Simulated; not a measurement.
# The Nb2CS2 MXene monolayer between two gates

How does the Nb2CS2 MXene monolayer take up charge from its gate?

Calculated with an electronic-structure code; plane-wave DFT, LDA, built-in PAW.

### Step 1. The structure

The cell holds 5 atoms: 2 S, 2 Nb and 1 C. Its edges and angles: a = 3.151 Å, b = 3.151 Å, c = 42.992 Å, α = 90.0°, β = 90.0°, γ = 120.0°. Vacuum lies along c.

### Step 2. Relaxing the slab

The starting cell is a guess, so the in-plane lattice and the atoms are relaxed first, with the slab cut off from its images along the normal.

File input.yaml:

```yaml
crystal:
  lattice:
    - [3.150576, 0.0, 0.0]
    - [-1.575288, 2.7284788526, 0.0]
    - [0.0, 0.0, 42.991671838]
  atoms:
    - { symbol: S, position: [0.3333333333, 0.6666666667, 0.4303159009] }
    - { symbol: Nb, position: [0.6666666667, 0.3333333333, 0.4710843217] }
    - { symbol: C, position: [0.0, 0.0, 0.5] }
    - { symbol: Nb, position: [0.3333333333, 0.6666666667, 0.5289156783] }
    - { symbol: S, position: [0.6666666667, 0.3333333333, 0.5696840991] }
  periodic: [true, true, false]
kpoints:
  mp_grid: { grid: [12, 12, 1] }
hamiltonian:
  xc: lda
scf:
  occupations: { method: fermi_dirac, width: 0.05 }
  convergence: { dr2_threshold: 1.0e-09 }
relax:
  f_tol: 0.004
  max_steps: 90
  cell: {}
output:
  write_potential: true
  write_density: true
  volumetric_format: npy
```

Started as:

```bash
$ dft run input.yaml --threads 4 --pin off --max-ram 12288MiB --backend cpu --events-out ev --progress --plain --runs-dir out
```

Numbers of over 12 decimals in the logs are rounded to 6 here.

The log of the run:

```text
Warning: relax.cell: scf.convergence.dr2_threshold = 1e-9 eV is looser than the 1.95515983036e-10 eV advised for a relaxation that steers and ends on the stress (1e-10 eV for each atom of the cell: 5, times the square of relax.cell.stress_2d_tol = 0.05 N/m over 16.0 Å (the atoms' height at the walk's start and 5 Å past either face), 3.127e-2 GPa, over a crystal's default 0.05). What an SCF threshold leaves in a stress goes as its square root, and in the free energy as the threshold itself, and one threshold admits the most on a small cell: [figures from the program's tests cut] Set scf.convergence.dr2_threshold to 1.95515983036e-10 eV or tighter. [rest of the remark cut]
Engine: dft, x86_64-unknown-linux-gnu
Pseudopotentials: kind: paw
Pseudopotential: S, paw, valence charge 6, recommended cutoff 420 eV (normal), S.paw
Pseudopotential: Nb, paw, valence charge 13, recommended cutoff 420 eV (normal), Nb.paw
Pseudopotential: C, paw, valence charge 4, recommended cutoff 420 eV (normal), C.paw
Functional definition: SPW92
  exchange = slater_x
  correlation = pw_c
Crystal: 5 atoms, lattice volume = 369.568 Å³
Basis set: ecut = 420 eV, 7151 PW (Γ)
Bands: 26, of which v1, the nominal top of the filled ones, is band 21 counted from 1 (20 counted from 0)
Symmetry: 12 space group operations
Space group: P-3m1 (ITA 164), of the structure as read, at distance tolerance 7.2e-5 Å
k-points: 19 of 144
Non-local potential: S, projectors of the file, l = 0: 2, l = 1: 2, l = 2: 2
Non-local potential: Nb, projectors of the file, l = 0: 3, l = 1: 2, l = 2: 2, l = 3: 1
Non-local potential: C, projectors of the file, l = 0: 2, l = 1: 2, l = 2: 1
PAW form: soft (Blöchl's): semilocal exchange-correlation on the pseudo side does not see the compensation charge
PAW frozen core: S, regenerated for the run's functional, and the local potential with it (the file was generated under x = pbe(κ = 0.804, μ = 0.219515), c = pbe(β = 0.066725))
PAW frozen core: Nb, regenerated for the run's functional, and the local potential with it (the file was generated under x = pbe(κ = 0.804, μ = 0.219515), c = pbe(β = 0.066725))
PAW frozen core: C, regenerated for the run's functional, and the local potential with it (the file was generated under x = pbe(κ = 0.804, μ = 0.219515), c = pbe(β = 0.066725))
PAW one-centre angular grid: S, 110 points (default); XC on 64 Gauss nodes
PAW one-centre angular grid: Nb, 590 points (default); XC on 64 Gauss nodes
PAW one-centre angular grid: C, 110 points (default); XC on 64 Gauss nodes
Initial density: superposition of atomic densities (neutral atoms: chi_scale 0, normalization atom), corrected by the library's trained network
Initial wavefunctions: pseudopotential atomic-orbital guess
Functional: x = slater, c = lda
SCF iter   1: F=—  HF=-10871.784582 eV  |F-HF|=—  |Δ(HF+E_count)|=         —  Δρ=3.05e-3  dr2=2.69e-2  ethr=1.77e-3  ⟨swp⟩=13.4  Hψ=3939  notcnv=0
preconditioner: auto → LDOS  [metal: Δε(μ)=0.021 eV  Ē_g=7.374 eV  σ=0.050 eV  W_gap=0.10  n_scr=24 (ndim 8)  ℏωp=9.8 eV  f_vac=0.770  D(μ)=1.98/eV (n_scr^D=12)  β→1.0]
SCF iter   2: F=—  HF=-10871.784982 eV  |F-HF|=—  |Δ(HF+E_count)|=   4.00e-4  Δρ=9.00e-4  dr2=4.50e-3  ethr=6.40e-5  ⟨swp⟩=3.8  Hψ=1530  notcnv=0  defer=1
SCF iter   3: F=—  HF=-10871.784366 eV  |F-HF|=—  |Δ(HF+E_count)|=   6.16e-4  Δρ=2.91e-4  dr2=6.71e-4  ethr=1.07e-5  ⟨swp⟩=3.5  Hψ=1085  notcnv=0  defer=1
SCF iter   4: F=—  HF=-10871.784270 eV  |F-HF|=—  |Δ(HF+E_count)|=   9.62e-5  Δρ=8.93e-5  dr2=3.20e-5  ethr=1.60e-6  ⟨swp⟩=3.1  Hψ=1069  notcnv=0  defer=1
SCF iter   5: F=—  HF=-10871.784272 eV  |F-HF|=—  |Δ(HF+E_count)|=   2.83e-6  Δρ=1.43e-5  dr2=5.65e-7  ethr=7.63e-8  ⟨swp⟩=3.5  Hψ=1158  notcnv=0  defer=1
SCF iter   6: F=—  HF=-10871.784258 eV  |F-HF|=—  |Δ(HF+E_count)|=   1.47e-5  Δρ=3.82e-6  dr2=6.21e-8  ethr=1.35e-9  ⟨swp⟩=3.6  Hψ=1280  notcnv=0  defer=1
SCF iter   7: F=—  HF=-10871.784258 eV  |F-HF|=—  |Δ(HF+E_count)|=   4.66e-8  Δρ=8.93e-7  dr2=1.47e-9  ethr=1.48e-10  ⟨swp⟩=3.5  Hψ=1143  notcnv=0  defer=1
SCF iter   8: F=-10871.784258 eV  HF=-10871.784258 eV  |F-HF|=8.91e-11  |Δ(HF+E_count)|=   4.14e-9  Δρ=1.34e-7  dr2=4.15e-11  ethr=2.38e-12  ⟨swp⟩=13.0  Hψ=4446  notcnv=0
SCF 1 converged in 8 iterations: F = -10871.784258 eV  dr2 = 4.15e-11
  greatest PAW one-centre occupation: 0.997 electrons in one spin orbital (limit 2), on the Nb atom at site 3 (counted from 0), in its partial waves of l = 0
relax step   1: F+E_penalty+E_count = -10871.78425786 eV  Δ(F+E_penalty+E_count) = +0.000e0 eV  max|allowed force component| = 1.293e0 eV/Å  Δτ_max = 0.0000 Å  P = +1.655 N/m  Ω = 369.568 Å³  fix = [c, alpha, beta]  reactions: c +0.000 N/m  (8 SCF iters, accepted)
Crystal: 5 atoms, lattice volume = 380.564 Å³
Basis set: ecut = 420 eV, 7535 PW (Γ)
Initial density: handed on by an earlier stage of this run
Initial wavefunctions: those handed on with the density
iter 1 solved again at ethr=4.57e-4 eV; its pass at ethr=3.10e-3 eV (dr2=1.92e-1 eV) is discarded
SCF iter   1: F=—  HF=-10872.058820 eV  |F-HF|=—  |Δ(HF+E_count)|=         —  Δρ=6.24e-3  dr2=2.00e-1  ethr=4.57e-4  ⟨swp⟩=2.8  Hψ=4981  notcnv=0
preconditioner: auto → LDOS  [metal: Δε(μ)=0.016 eV  Ē_g=7.559 eV  σ=0.050 eV  W_gap=0.08  n_scr=24 (ndim 8)  ℏωp=9.7 eV  f_vac=0.783  D(μ)=2.21/eV (n_scr^D=14)  β→1.0]
SCF iter   2: F=—  HF=-10872.032401 eV  |F-HF|=—  |Δ(HF+E_count)|=   2.64e-2  Δρ=2.60e-3  dr2=5.44e-2  ethr=4.57e-4  ⟨swp⟩=4.2  Hψ=1194  notcnv=0  defer=1
SCF iter   3: F=—  HF=-10872.018969 eV  |F-HF|=—  |Δ(HF+E_count)|=   1.34e-2  Δρ=7.49e-4  dr2=4.20e-3  ethr=1.30e-4  ⟨swp⟩=3.5  Hψ=1244  notcnv=0
SCF iter   4: F=—  HF=-10872.017997 eV  |F-HF|=—  |Δ(HF+E_count)|=   9.72e-4  Δρ=1.31e-4  dr2=1.16e-4  ethr=1.00e-5  ⟨swp⟩=3.6  Hψ=1081  notcnv=0
SCF iter   5: F=—  HF=-10872.018005 eV  |F-HF|=—  |Δ(HF+E_count)|=   8.15e-6  Δρ=2.61e-5  dr2=4.43e-6  ethr=2.75e-7  ⟨swp⟩=3.7  Hψ=1191  notcnv=0
SCF iter   6: F=—  HF=-10872.018010 eV  |F-HF|=—  |Δ(HF+E_count)|=   5.10e-6  Δρ=7.31e-6  dr2=1.55e-7  ethr=1.05e-8  ⟨swp⟩=3.9  Hψ=1244  notcnv=0
SCF iter   7: F=—  HF=-10872.017999 eV  |F-HF|=—  |Δ(HF+E_count)|=   1.07e-5  Δρ=1.70e-6  dr2=1.09e-8  ethr=3.69e-10  ⟨swp⟩=3.8  Hψ=1228  notcnv=0
SCF iter   8: F=-10872.017999 eV  HF=-10872.017999 eV  |F-HF|=5.20e-10  |Δ(HF+E_count)|=   3.23e-8  Δρ=3.23e-7  dr2=4.45e-10  ethr=2.38e-12  ⟨swp⟩=14.2  Hψ=4919  notcnv=0
SCF 2 converged in 8 iterations: F = -10872.017999 eV  dr2 = 4.45e-10
relax step   2: F+E_penalty+E_count = -10872.01799934 eV  Δ(F+E_penalty+E_count) = -2.337e-1 eV  max|allowed force component| = 2.227e-1 eV/Å  Δτ_max = 0.1947 Å  P = +3.511 N/m  Ω = 380.564 Å³  energy of the carried Pulay correction = -1.303e-3 eV  fix = [c, alpha, beta]  reactions: c +0.000 N/m  (8 SCF iters, accepted)
Crystal: 5 atoms, lattice volume = 384.425 Å³
Basis set: ecut = 420 eV, 7655 PW (Γ)
iter 1 solved again at ethr=4.49e-5 eV; its pass at ethr=3.10e-3 eV (dr2=1.89e-2 eV) is discarded
SCF iter   1: F=—  HF=-10872.036526 eV  |F-HF|=—  |Δ(HF+E_count)|=         —  Δρ=1.14e-3  dr2=1.83e-2  ethr=4.49e-5  ⟨swp⟩=2.2  Hψ=4327  notcnv=0
preconditioner: auto → LDOS  [insulator: Δε(μ)=0.248 eV  Ē_g=7.545 eV  σ=0.050 eV  W_gap=0.52  n_scr=24 (ndim 8)  ℏωp=9.7 eV  f_vac=0.780  D(μ)=2.37/eV (n_scr^D=14)  ε∞_Penn≈2.6  β→1.0]
SCF iter   2: F=—  HF=-10872.034399 eV  |F-HF|=—  |Δ(HF+E_count)|=   2.13e-3  Δρ=4.33e-4  dr2=9.99e-4  ethr=4.36e-5  ⟨swp⟩=2.1  Hψ=713  notcnv=0
SCF iter   3: F=—  HF=-10872.034206 eV  |F-HF|=—  |Δ(HF+E_count)|=   1.93e-4  Δρ=1.81e-4  dr2=3.69e-4  ethr=2.38e-6  ⟨swp⟩=4.2  Hψ=1200  notcnv=0
SCF iter   4: F=—  HF=-10872.034146 eV  |F-HF|=—  |Δ(HF+E_count)|=   5.92e-5  Δρ=5.05e-5  dr2=3.14e-5  ethr=8.78e-7  ⟨swp⟩=3.2  Hψ=851  notcnv=0
SCF iter   5: F=—  HF=-10872.034144 eV  |F-HF|=—  |Δ(HF+E_count)|=   2.52e-6  Δρ=8.37e-6  dr2=8.16e-7  ethr=7.49e-8  ⟨swp⟩=3.5  Hψ=1117  notcnv=0
SCF iter   6: F=—  HF=-10872.034138 eV  |F-HF|=—  |Δ(HF+E_count)|=   5.62e-6  Δρ=2.00e-6  dr2=1.31e-8  ethr=1.94e-9  ⟨swp⟩=3.5  Hψ=1073  notcnv=0
SCF iter   7: F=-10872.034138 eV  HF=-10872.034138 eV  |F-HF|=1.02e-9  |Δ(HF+E_count)|=   2.77e-8  Δρ=4.10e-7  dr2=7.11e-10  ethr=2.38e-12  ⟨swp⟩=15.1  Hψ=5193  notcnv=0
SCF 3 converged in 7 iterations: F = -10872.034138 eV  dr2 = 7.11e-10
relax step   3: F+E_penalty+E_count = -10872.03413820 eV  Δ(F+E_penalty+E_count) = -1.614e-2 eV  max|allowed force component| = 1.637e-1 eV/Å  Δτ_max = 0.0130 Å  P = +0.950 N/m  Ω = 384.425 Å³  energy of the carried Pulay correction = -1.752e-3 eV  fix = [c, alpha, beta]  reactions: c +0.000 N/m  (7 SCF iters, accepted)
[...]
relax step   4: F+E_penalty+E_count = -10872.03619544 eV  Δ(F+E_penalty+E_count) = -2.057e-3 eV  max|allowed force component| = 2.939e-2 eV/Å  Δτ_max = 0.0045 Å  P = +0.053 N/m  Ω = 386.593 Å³  energy of the carried Pulay correction = -2.002e-3 eV  fix = [c, alpha, beta]  reactions: c +0.000 N/m  (8 SCF iters, accepted)
[...]
relax step   5: F+E_penalty+E_count = -10872.03621395 eV  Δ(F+E_penalty+E_count) = -1.852e-5 eV  max|allowed force component| = 7.813e-4 eV/Å  Δτ_max = 0.0011 Å  P = -0.000 N/m  Ω = 386.792 Å³  energy of the carried Pulay correction = -2.025e-3 eV  fix = [c, alpha, beta]  reactions: c -0.000 N/m  (6 SCF iters, accepted)
Initial wavefunctions: pseudopotential atomic-orbital guess (no wavefunctions were taken with the density)
iter 1 solved again at ethr=2.52e-7 eV; its pass at ethr=3.10e-3 eV (dr2=1.06e-4 eV) is discarded
SCF iter   1: F=—  HF=-10872.038652 eV  |F-HF|=—  |Δ(HF+E_count)|=         —  Δρ=5.91e-5  dr2=2.58e-6  ethr=2.52e-7  ⟨swp⟩=6.7  Hψ=6486  notcnv=0
preconditioner: auto → LDOS  [insulator: Δε(μ)=0.264 eV  Ē_g=7.511 eV  σ=0.050 eV  W_gap=0.53  n_scr=24 (ndim 8)  ℏωp=9.6 eV  f_vac=0.781  D(μ)=2.40/eV (n_scr^D=14)  ε∞_Penn≈2.6  β→1.0]
SCF iter   2: F=—  HF=-10872.038746 eV  |F-HF|=—  |Δ(HF+E_count)|=   9.38e-5  Δρ=1.04e-5  dr2=3.78e-7  ethr=6.13e-9  ⟨swp⟩=3.1  Hψ=1109  notcnv=0
SCF iter   3: F=—  HF=-10872.038746 eV  |F-HF|=—  |Δ(HF+E_count)|=   5.54e-8  Δρ=1.54e-6  dr2=8.15e-9  ethr=8.99e-10  ⟨swp⟩=2.9  Hψ=934  notcnv=0
SCF iter   4: F=-10872.038746 eV  HF=-10872.038746 eV  |F-HF|=1.30e-9  |Δ(HF+E_count)|=   1.94e-7  Δρ=3.38e-7  dr2=5.25e-10  ethr=2.38e-12  ⟨swp⟩=19.3  Hψ=5601  notcnv=0
SCF 6 converged in 4 iterations: F = -10872.038746 eV  dr2 = 5.25e-10
relax step   6: F+E_penalty+E_count = -10872.03874600 eV  Δ(F+E_penalty+E_count) = -2.532e-3 eV  max|allowed force component| = 7.911e-4 eV/Å  Δτ_max = 0.0000 Å  P = +0.044 N/m  Ω = 386.792 Å³  fix = [c, alpha, beta]  reactions: c +0.000 N/m  stress off target by 4.35e-2 N/m on what of the cell is left free  SCF on the basis re-selected at this cell (its energy is not comparable with the rows above)  (4 SCF iters)
basis re-selected at this cell: Δ(F+E_penalty+E_count) = -2.532e-3 eV, ΔP = +0.044 N/m vs the last step (what re-selecting the basis moved, of the pressure what is left beyond the Pulay correction that the steps carried, after the strain that the cell walked since its last selection, with what the two solves' SCF thresholds leave and, on support functions, any second-order correction that the steps lacked; it is no m [...]
WARN: The output density's exchange-correlation potential varies sharply where the density is thin. Do not read a vacuum level from v_tot or v_xc, or from such a field of the output density. On a cell that repeats whose density bears no net charge and no dipole along the vacuum's axis use v_es (v_loc + v_h of the components); under efield.dipole_correction with no amplitude use v_es + v_field, which holds any externa [...]
SCF converged after 4 iterations
Free energy (F): -10872.038746 eV
Harris-Foulkes:  -10872.038746 eV  (|F-HF|=1.30e-9)
Internal energy: -10872.021072 eV  (E = F + TS)
E sigma→0 (E₀):  -10872.029909 eV
Entropy (-TS):   -0.017674 eV (-3.535 meV/atom)
Fermi energy:    -5.745567 eV
--- Per-component energies (eV) ---
  E_band       = -984.300017
  E_kinetic    = 1098.186071
  E_local      = -155044.734500  (includes V_loc(G=0)·N_el)
  E_nonlocal   = 331.492391
  E_hartree    = 76766.682964
  E_xc         = -592.530814
  E_vxc        = -664.511235  (∫ρ·V_xc dr)
  E_paw        = -7157.905499  (= ΣΔE_a)
  E_vpaw       = -238.096759  (= ΣTr[D̂ρ^β])
  E_aug_tail   = 0.000018  (compensation charges beyond the density's cutoff)
  E_ewald      = 73725.567681
  E_core_change = 1.220616  (= ΣΔE_core)
  E_smearing   = -0.017674  (= −TS)
  E_closure    = 0.000000  (closes the sum)
  Σ components = -10872.038746   (vs F -10872.038746, Δ=0.00e0)
--- Forces (eV/Å), atoms counted from 1 ---
  atom   1  S     -0.00000000     0.00000000     0.00079108
  atom   2  Nb     0.00000000    -0.00000000    -0.00050308
  atom   3  C      0.00000000     0.00000000     0.00000000
  atom   4  Nb     0.00000000     0.00000000     0.00050308
  atom   5  S      0.00000000    -0.00000000    -0.00079108
  max |Σ_I F_I| component: 1.39e-17 eV/Å
--- 2D stress c σ (N/m, compression-positive) ---
        0.043541       0.000000      -0.000000
       -0.000000       0.043541      -0.000000
       -0.000000      -0.000000       0.000000
  P = ½ c Tr σ = 0.0435 N/m
--- Band table (eV; the first three rows and the last of 19) ---
  k-point 0: bands = [... 17 lower, -7.8242, -6.5725, -6.5725, -6.0573, -5.7116, -5.7116, -4.3061, -4.3061, ... 1 higher]
  k-point 1: bands = [... 17 lower, -7.5349, -7.0496, -6.9264, -6.2954, -5.4691, -5.4053, -4.2979, -4.1291, ... 1 higher]
  k-point 2: bands = [... 17 lower, -7.8515, -7.4083, -7.2253, -6.7667, -5.3016, -5.0798, -4.1684, -3.5522, ... 1 higher]
  k-point 18: bands = [... 17 lower, -9.2600, -9.0151, -9.0151, -5.0206, -4.8461, -4.8461, -3.1221, -3.1221, ... 1 higher]
  the weakly bound empty levels are not read free of the cell's end (no_gap_told)
--- Relaxed structure (5 steps of the walk, 5 accepted, 1 SCFs on fresh bases) ---
  F+E_penalty+E_count = -10872.03874600 eV   max|allowed force component| = 7.911e-4 eV/Å   (the final SCF, on the basis selected at the relaxed cell)
  cell:  # Å, volume = 386.7921 Å³
    - [3.223156, 0.0, 0]
    - [-1.611578, 2.791335, 0]
    - [0, 0, 42.991671838]
  atoms:
    - { symbol: S, position: [0.333333, 0.666667, 0.434676] }
    - { symbol: Nb, position: [0.666667, 0.333333, 0.472539] }
    - { symbol: C, position: [0, 0, 0.5] }
    - { symbol: Nb, position: [0.333333, 0.666667, 0.527461] }
    - { symbol: S, position: [0.666667, 0.333333, 0.565324] }
```

Elapsed: 39 s, on 4 threads of Intel Xeon Platinum 8259CL at 2.50GHz (Skylake/Cascade Lake), shared host; peak memory 0.84 GiB.

Step by step:

```
step  energy less that of the first step (eV)  largest force component (eV/Å)  volume (Å³)
   1                                   0.0000                          1.2927       369.57
   2                                  -0.2337                          0.2227       380.56
   3                                  -0.2499                          0.1637       384.42
   4                                  -0.2519                          0.0294       386.59
   5                                  -0.2520                          0.0008       386.79
  6*                                  -0.2545                          0.0008       386.79
```

Relaxation steps marked * repeat the geometry before them on a plane-wave basis chosen anew for their cell, so energy and pressure can jump there.

The run keeps the 12 symmetry operations that it works with, so distortions that break them were not tested.

```
cell as run  before  after  change
      a (Å)   3.151  3.223  +2.3 %
      b (Å)   3.151  3.223  +2.3 %
```

The atoms that moved most (Å, along periodic axes as changes of fractional coordinates times the final cell, across vacuum about the mean position):

```
atom     dx     dy      dz  length
  S5  0.000  0.000  -0.187   0.187
  S1  0.000  0.000   0.187   0.187
 Nb4  0.000  0.000  -0.063   0.063
 Nb2  0.000  0.000   0.063   0.063
```

The relaxed structure:

```xyz
5
Lattice="3.2232 0.0000 0.0000 -1.6116 2.7913 0.0000 0.0000 0.0000 42.9917" Properties=species:S:1:pos:R:3
S     0.0000    1.8609   18.6875
Nb    1.6116    0.9304   20.3152
C     0.0000    0.0000   21.4958
Nb    0.0000    1.8609   22.6764
S     1.6116    0.9304   24.3042
```

This step gave:

```yaml
energy_at_zero_smearing: -10872.0299 eV
```

The lattice constant a goes from 3.151 to 3.223 Å.

[end of part 1 of 4]

[Logs are printed without paths, hosts, clocks, repeated set-up lines and the standing remarks that a program may print on its own settings, such as how far it seeks lower states.]

[Hosts, paths, dates, database ids (printed as entryN), source tags and the programs' standing remarks are cut or masked in the printed files.]

[Maps of the electrostatic potential energy from the program leave out the sawtooth potential of an applied field or a dipole correction, so their vacuum need not be flat; planar profiles and work functions include it.]
